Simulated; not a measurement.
**What other settings do to the phonons of ReS2 monolayer (2H)**

Wanted: the effect of changed and faulty phonon settings on ReS2 monolayer (2H).

Main program and level: unnamed code; DFT PBE, scalar-relativistic, plane waves, PAW.

## 1. The starting structure

The cell holds 3 atoms: 1 Re and 2 S. Cell: a = 3.313 Å, b = 3.313 Å, c = 30.000 Å, α = 90.0°, β = 90.0°, γ = 120.0°. Vacuum lies along c.

## 2. Modes at Γ

The cell comes from relaxations at this level that are not shown. The zone centre comes first: it holds the modes that light can see, as far as symmetry allows. No field response is asked, since the mesh shows no gap.

input.yaml

```yaml
crystal:
  lattice:
    - [3.3130927299, 0.0, 0.0]
    - [-1.6565463649, 2.8692224692, 0.0]
    - [0.0, 0.0, 30.0]
  atoms:
    - { symbol: Re, position: [0.3333333333, 0.6666666667, 0.3333333333] }
    - { symbol: S, position: [0.6666666667, 0.3333333333, 0.3814109508] }
    - { symbol: S, position: [0.6666666667, 0.3333333333, 0.2852557159] }
  periodic: [true, true, false]
kpoints:
  mp_grid: { grid: [18, 18, 1] }
hamiltonian:
  xc: pbe
scf:
  occupations: { method: methfessel_paxton, width: 0.15 }
output:
  eigenvalues: true
phonons:
  method: dfpt
```

The run is started by

```sh
dft run input.yaml --threads 8 --pin off --max-ram 14336MiB --backend cpu --events-out ev --progress --plain --runs-dir out
```

Numbers of over 12 decimals in the logs are rounded to 6 here.

The log of the run:

```text
Engine: dft, aarch64-unknown-linux-gnu
Pseudopotentials: kind: paw
Pseudopotential: Re, paw, valence charge 15, recommended cutoff 420 eV (normal), Re.paw
Pseudopotential: S, paw, valence charge 6, recommended cutoff 420 eV (normal), S.paw
Functional definition: PBE
  parameter kappa = 0.804
  parameter beta = 0.066725
  exchange = pbe_x(kappa = kappa, mu = beta*pi^2/3)
  correlation = pbe_c(beta = beta)
Crystal: 3 atoms, lattice volume = 285.180 Å³
Basis set: ecut = 420 eV, 5657 PW (Γ), exchange–correlation on 48×48×432 points (8 copies of the dense FFT grid, shifted against one another)
Bands: 18, of which v1, the nominal top of the filled ones, is band 14 counted from 1 (13 counted from 0)
Symmetry: 12 space group operations
k-points: 91 of 324 (irreducible under 2 space group operations, time reversal used)
Non-local potential: Re, projectors of the file, l = 0: 3, l = 1: 2, l = 2: 2, l = 3: 1
Non-local potential: S, projectors of the file, l = 0: 2, l = 1: 2, l = 2: 2
PAW form: soft (Blöchl's): semilocal exchange-correlation on the pseudo side does not see the compensation charge
PAW one-centre angular grid: Re, 590 points (default); XC on 64 Gauss nodes
PAW one-centre angular grid: S, 110 points (default); XC on 64 Gauss nodes
Initial density: superposition of atomic densities (neutral atoms: chi_scale 0, normalization atom), corrected by the library's trained network
Initial wavefunctions: pseudopotential atomic-orbital guess
Functional: x = pbe(κ = 0.804, μ = 0.219515), c = pbe(β = 0.066725)
SCF iter   1: F=—  HF=-12673.011694 eV  |F-HF|=—  |Δ(HF+E_count)|=         —  Δρ=5.11e-3  dr2=1.25e-1  ethr=1.77e-3  ⟨swp⟩=13.6  Hψ=15546  notcnv=0
preconditioner: auto → LDOS  [metal: Δε(μ)=0.060 eV  Ē_g=8.704 eV  σ=0.150 eV  W_gap=0.33  n_scr=16 (ndim 8)  ℏωp=9.6 eV  f_vac=0.772  D(μ)=2.31/eV (n_scr^D=10)  β→1.0]
SCF iter   2: F=—  HF=-12672.998847 eV  |F-HF|=—  |Δ(HF+E_count)|=   1.28e-2  S|Δr|=    0.00e0  Δρ=1.62e-3  dr2=3.94e-3  ethr=4.62e-4  ⟨swp⟩=2.9  Hψ=3634  notcnv=0
SCF iter   3: F=—  HF=-12672.999309 eV  |F-HF|=—  |Δ(HF+E_count)|=   4.62e-4  S|Δr|=    0.00e0  Δρ=6.32e-4  dr2=3.27e-3  ethr=1.46e-5  ⟨swp⟩=3.8  Hψ=4482  notcnv=0
SCF iter   4: F=—  HF=-12672.998849 eV  |F-HF|=—  |Δ(HF+E_count)|=   4.60e-4  S|Δr|=    0.00e0  Δρ=2.02e-4  dr2=1.03e-4  ethr=1.21e-5  ⟨swp⟩=2.6  Hψ=2481  notcnv=0
SCF iter   5: F=—  HF=-12672.998850 eV  |F-HF|=—  |Δ(HF+E_count)|=   2.26e-8  S|Δr|=    0.00e0  Δρ=3.71e-5  dr2=2.47e-6  ethr=3.80e-7  ⟨swp⟩=3.1  Hψ=3345  notcnv=0
SCF iter   6: F=—  HF=-12672.998847 eV  |F-HF|=—  |Δ(HF+E_count)|=   2.62e-6  S|Δr|=    0.00e0  Δρ=8.99e-6  dr2=1.77e-7  ethr=9.15e-9  ⟨swp⟩=3.7  Hψ=4011  notcnv=0
SCF iter   7: F=—  HF=-12672.998847 eV  |F-HF|=—  |Δ(HF+E_count)|=   3.72e-7  S|Δr|=    0.00e0  Δρ=2.83e-6  dr2=3.21e-8  ethr=6.57e-10  ⟨swp⟩=3.7  Hψ=3990  notcnv=0
SCF iter   8: F=—  HF=-12672.998847 eV  |F-HF|=—  |Δ(HF+E_count)|=   3.38e-8  S|Δr|=    0.00e0  Δρ=6.37e-7  dr2=7.53e-10  ethr=1.19e-10  ⟨swp⟩=3.2  Hψ=3526  notcnv=0
SCF iter   9: F=—  HF=-12672.998847 eV  |F-HF|=—  |Δ(HF+E_count)|=   1.79e-8  S|Δr|=    0.00e0  Δρ=1.28e-7  dr2=4.31e-11  ethr=2.79e-12  ⟨swp⟩=3.7  Hψ=3888  notcnv=0
SCF iter  10: F=-12672.998847 eV  HF=-12672.998847 eV  |F-HF|=2.36e-11  |Δ(HF+E_count)|=   1.69e-9  S|Δr|=    0.00e0  Δρ=1.74e-8  dr2=3.98e-13  ethr=1.00e-12  ⟨swp⟩=14.6  Hψ=14782  notcnv=0
SCF 1 converged in 10 iterations: F = -12672.998847 eV  dr2 = 3.98e-13
  greatest PAW one-centre occupation: 1.000 electrons in one spin orbital (limit 2), on the Re atom at site 0 (counted from 0), in its partial waves of l = 0
DFPT response loops at Γ: preconditioner auto → none (partly filled bands, converged f_vac=0.775); β = 0.50; Broyden in place of MSR1
SCF converged after 10 iterations
Stability not checked: this state was not tested for a lower state beside it, because cold or Methfessel-Paxton smearing, or corrected tetrahedra, fill the levels in a way that the test cannot read (fill_not_monotonic; see scf.lower_state_search)
Free energy (F): -12672.998847 eV
Harris-Foulkes:  -12672.998847 eV  (|F-HF|=2.36e-11)
Internal energy: -12672.995478 eV  (E = F + TS)
E sigma→0 (E₀):  -12672.998005 eV
Entropy (-TS):   -0.003370 eV (-1.123 meV/atom)
Fermi energy:    -4.092333 eV
--- Per-component energies (eV) ---
  E_band       = -662.064818
  E_kinetic    = 753.996171
  E_local      = -44765.042527  (includes V_loc(G=0)·N_el)
  E_nonlocal   = 107.457494
  E_hartree    = 21936.138796
  E_xc         = -596.862325
  E_vxc        = -477.313117  (∫ρ·V_xc dr)
  E_paw        = -9859.961898  (= ΣΔE_a)
  E_vpaw       = -153.440386  (= ΣTr[D̂ρ^β])
  E_aug_tail   = -0.000074  (compensation charges beyond the density's cutoff)
  E_ewald      = 19751.278885
  E_smearing   = -0.003370  (= −TS)
  E_closure    = 0.000000  (closes the sum)
  Σ components = -12672.998847   (vs F -12672.998847, Δ=0.00e0)
--- Band table (eV; the first three rows and the last of 91) ---
  k-point 0: bands = [... 10 lower, -8.2393, -7.1837, -5.5924, -3.4877, -3.4877, -2.9498, -2.9498, -1.2370]
  k-point 1: bands = [... 10 lower, -8.3037, -7.0840, -5.6470, -3.5433, -3.3999, -3.0445, -3.0062, -1.0401]
  k-point 2: bands = [... 10 lower, -8.4771, -6.9241, -5.8201, -3.6318, -3.2411, -3.1612, -3.1597, -0.5721]
  k-point 90: bands = [... 10 lower, -9.1984, -7.3642, -6.8834, -4.4194, -3.4186, -2.6675, -1.3457, 0.7896]
--- Phonons (Γ-DFPT): 4 representative perturbations + reference, on 91 of 324 k-points (Σ response iterations 22) ---
  k mesh reduced under 2 symmetry operations, with k and −k counted as one. Each operation leaves every solved perturbation unchanged. A smaller set is not used because it would not reduce the number of displacements times k-points to solve
  ASR residual: 5.726e-5 → 0.000e0 eV/Å²; symmetrization residual: 1.165e-5 eV/Å²
  ASR residual per site (eV/Å²): 5.73e-5 4.33e-5 4.33e-5
  Γ frequencies (cm⁻¹): 0.00 0.00 0.00 275.98 275.98 320.68 320.68 366.32 387.06
  non-analytic LO–TO correction: not included (Born effective charges unavailable; polar crystals: no LO–TO splitting at Γ)
```

Wall time 38 s (8 threads of Arm Neoverse V2, shared host); peak memory 1.9 GiB; 4.6 min of CPU time.

This step gave:

- gap on the k-mesh: 0 eV
- sum-rule residual before enforcement: 5.73e-5 eV/Å²
- point group: -6m2
- area per atom: 3.169 Å²
- highest optical mode at the zone centre (no LO-TO term): 387.1 cm⁻¹
- lowest optical zone-centre mode: 276.0 cm⁻¹

Patterns of degenerate modes are one choice out of their space. The modes at Γ (shares of kinetic energy by element, %):

```csv
mode,frequency (cm⁻¹),symmetry,Re %,S %
1,0.0,acoustic,74,26
2,0.0,acoustic,74,26
3,0.0,acoustic,74,26
4,276.0,E'',0,100
5,276.0,E'',0,100
6,320.7,E',26,74
7,320.7,E',26,74
8,366.3,A2'',26,74
9,387.1,A1',0,100
```

Displacements in mode 5 (276.0 cm⁻¹), the largest set to 1:
```
Re1  0.00  0.00  0.00
S2   0.01 -1.00  0.00
S3  -0.01  1.00  0.00
```

Displacements in mode 7 (320.7 cm⁻¹), the largest set to 1:
```
Re1  0.00 -0.34  0.00
S2   0.00  1.00  0.00
S3   0.00  1.00  0.00
```

Before it was imposed, the acoustic sum rule was missed by 5.7e-5 eV/Å². Small misses are needed for a sound result but don't prove that mesh and cutoff are converged. The lowest optical mode is real, 276 cm⁻¹.

## 3. Response at finite wavevector

Stability and thermal properties need the whole zone. Linear response on a 6×6×1 q mesh gives force constants as far as a supercell of that size would.

Edit input.yaml of step 2 so:

```diff
@@ -20 +20,10 @@
   method: dfpt
+  qmesh: [6, 6, 1]
+  temperatures: { t_max: 1000, t_step: 50 }
+  qpath:
+    path:
+      - [0.0, 0.0, 0.0]
+      - [0.5, 0.0, 0.0]
+      - [0.33333333, 0.33333333, 0.0]
+      - [0.0, 0.0, 0.0]
+    npoints: 10
```

The log of the run:

```text
[...]
Crystal: 3 atoms, lattice volume = 285.180 Å³
Basis set: ecut = 420 eV, 5657 PW (Γ), exchange–correlation on 48×48×432 points (8 copies of the dense FFT grid, shifted against one another)
Bands: 18, of which v1, the nominal top of the filled ones, is band 14 counted from 1 (13 counted from 0)
Symmetry: 12 space group operations
k-points: 37 of 324 (time reversal used)
[...]
SCF iter   1: F=—  HF=-12673.011740 eV  |F-HF|=—  |Δ(HF+E_count)|=         —  Δρ=5.11e-3  dr2=1.25e-1  ethr=1.77e-3  ⟨swp⟩=13.4  Hψ=6243  notcnv=0
[...]
SCF iter  10: F=-12672.998847 eV  HF=-12672.998847 eV  |F-HF|=1.82e-12  |Δ(HF+E_count)|=   1.76e-9  S|Δr|=    0.00e0  Δρ=1.91e-8  dr2=5.25e-13  ethr=1.00e-12  ⟨swp⟩=14.8  Hψ=6045  notcnv=0
SCF 1 converged in 10 iterations: F = -12672.998847 eV  dr2 = 5.25e-13
[...]
phonons: the bands overlap, so this run is a metal and interpolates without the dipole-dipole term. If the crystal is really an insulator or semiconductor, its LO-TO splitting is missing
NSCF: frozen V_eff on 37 k-points
WARN: eigensolver did not converge (k=0): 1 band(s) unlocked after 2 eigensolves, warm-restarted (20 sweeps on the last) at ethr=1.10e-12 eV (storage-precision floor; scheduled 1.00e-12 eV) (lowest unlocked band 17, counted from 0; max residual 5.48e-6 eV among the unlocked bands, 5.48e-6 eV over every band; other slots of this pass that fall short are told together in one closing line; warning suppressed until the next SCF loop or pass starts)
WARN: eigensolver did not converge in 20 slots of this pass, the one above among them; of largest residual over every band (k=20): 1 band(s) unlocked (lowest unlocked band 17, counted from 0; max residual 7.80e-4 eV among the unlocked bands, 7.80e-4 eV over every band); of lowest unlocked band (k=0): band 17
[...]
DFPT response loops at q = (0, 0, 0) (fractional): preconditioner auto → none (partly filled bands, converged f_vac=0.775); β = 0.50; Broyden in place of MSR1
[...]
SCF converged after 10 iterations
[...]
Free energy (F): -12672.998847 eV
[...]
Internal energy: -12672.995478 eV  (E = F + TS)
E sigma→0 (E₀):  -12672.998005 eV
Entropy (-TS):   -0.003370 eV (-1.123 meV/atom)
Fermi energy:    -4.092332 eV
[...]
--- Band table (eV; the first three rows and the last of 37) ---
  k-point 0: bands = [... 10 lower, -8.2393, -7.1837, -5.5924, -3.4877, -3.4877, -2.9498, -2.9498, -1.2370]
  k-point 1: bands = [... 10 lower, -8.3037, -7.0840, -5.6470, -3.5433, -3.3999, -3.0445, -3.0062, -1.0401]
  k-point 2: bands = [... 10 lower, -8.4771, -6.9241, -5.8201, -3.6318, -3.2411, -3.1612, -3.1597, -0.5721]
  k-point 36: bands = [... 10 lower, -8.8775, -7.7577, -6.3549, -5.3175, -2.5721, -2.3759, -1.3532, 0.7362]
--- Phonons (Γ-DFPT): 4 representative perturbations + reference (Σ response iterations 21) ---
  ASR residual: 3.608e-5 → 0.000e0 eV/Å²; symmetrization residual: 2.653e-6 eV/Å²
  ASR residual per site (eV/Å²): 2.49e-5 3.61e-5 3.61e-5
  Γ frequencies (cm⁻¹): 0.00 0.00 0.00 275.98 275.98 320.68 320.68 366.32 387.06
--- Phonons (arbitrary-q DFPT): 7 irreducible q on the 6×6×1 mesh ---
  q = [0.0000, 0.0000, 0.0000] (star 1, of the zone-centre solve; hermiticity 2.25e-7, symmetrization 3.03e-11): -0.00 0.00 0.00 275.98 275.98 320.68 320.68 366.32 387.06
  q = [0.0000, 0.1667, 0.0000] (star 6, 6 solved perturbations on 171 of 324 k-point pairs; hermiticity 6.12e-7, symmetrization 4.76e-10): -15.88 28.53 66.67 281.88 282.13 319.61 323.73 339.13 377.94
[...]
q = [0.1667, 0.1667, 0.0000] (star 6, 4 solved perturbations in 990 linear systems a pass and spin channel, the states on 324 of 324 k-point pairs; hermiticity 7.63e-7, symmetrization 2.74e-10): -63.20 64.88 87.71 274.71 296.08 309.93 314.29 319.69 362.35
[...]
sum rule: each row above includes the acoustic sum rule's correction from the zone centre's row sums; it moved no ω² by more than (0.55 cm⁻¹)²
  mesh force constants: q→R imaginary residual 1.36e-18; ASR residual 3.608e-5 → 0.000e0 eV/Å²; symmetrization residual 8.882e-15 eV/Å²
  interpolated dispersion: 31 rows × 9 modes
  density of states and harmonic sums: on the 24×24×1 q-mesh, interpolated from the force constants of a 6×6×1 supercell (no non-analytic term)
  largest difference from the sums on the solved wave vectors: F 2.70e-2 eV, S 3.60e-5 and C_V 9.87e-6 eV/K
  zero-point energy: 0.124633 eV/cell   skipped modes (ω ≤ 0): 66, of them read as no rigid motion or as one in doubt: 63 (1.043e0 modes/cell left out, lowest -129.48 cm⁻¹)   left out of the sums: 1.17e-1 of the cell's modes: C_V's classical limit lies that fraction below 3 k_B per atom; for a crystal, a wire or a layer, F and S can be off by more, and a phonons.interpolated_qmesh denser along its periods is the remedy for the sampling
```

Wall time 8.7 min (8 threads); peak memory 3.6 GiB.

Numbers from this step:

```
sum-rule residual before enforcement                    : 3.61e-5 eV/Å²
lowest frequency on the path                            : -129.8 cm⁻¹
highest frequency on the path or at a solved wavevector : 387.1 cm⁻¹
lowest mode on the q mesh (acoustic modes at Γ apart)   : -127.5 cm⁻¹
```

Frequencies (cm⁻¹) solved at each irreducible wavevector; negative means imaginary. Frequencies by wavevector, by row:

```csv
q in reciprocal lattice units,star,mode 1,mode 2,mode 3,mode 4,mode 5,mode 6,mode 7,mode 8,mode 9
0 0 0,1,0,0,0,276,276,320.7,320.7,366.3,387.1
0 0.1667 0,6,-15.9,28.5,66.7,281.9,282.1,319.6,323.7,339.1,377.9
0 0.3333 0,6,29.2,32.4,75.2,280.1,290,307,312.1,322.8,365.5
0 -0.5 0,3,-127.5,50.3,99.3,284.8,287.3,306.7,309.2,333.1,362.6
0.1667 0.1667 0,6,-63.2,64.9,87.7,274.7,296.1,309.9,314.3,319.7,362.4
0.1667 0.3333 0,12,-115.7,46.2,95.8,275.5,290.2,307,313,324.6,351.5
0.3333 0.3333 0,2,-106.7,-49.4,104.9,274.8,289.2,310.3,318.3,324.4,346.9
```

Symmetry leaves 7 wavevectors to solve. The lowest mode among them, the acoustic zeros apart, lies at q = (0, -0.5, 0) and is imaginary, 127.5i cm⁻¹, so the energy falls along it.

(Continued in part 2 of 2.)

[Logs are printed without paths, hosts, clocks, repeated set-up lines and the standing remarks that a program may print on its own settings, such as how far it seeks lower states.]

[Hosts, paths, dates, database ids (printed as entryN), source tags and the programs' standing remarks are cut or masked in the printed files.]
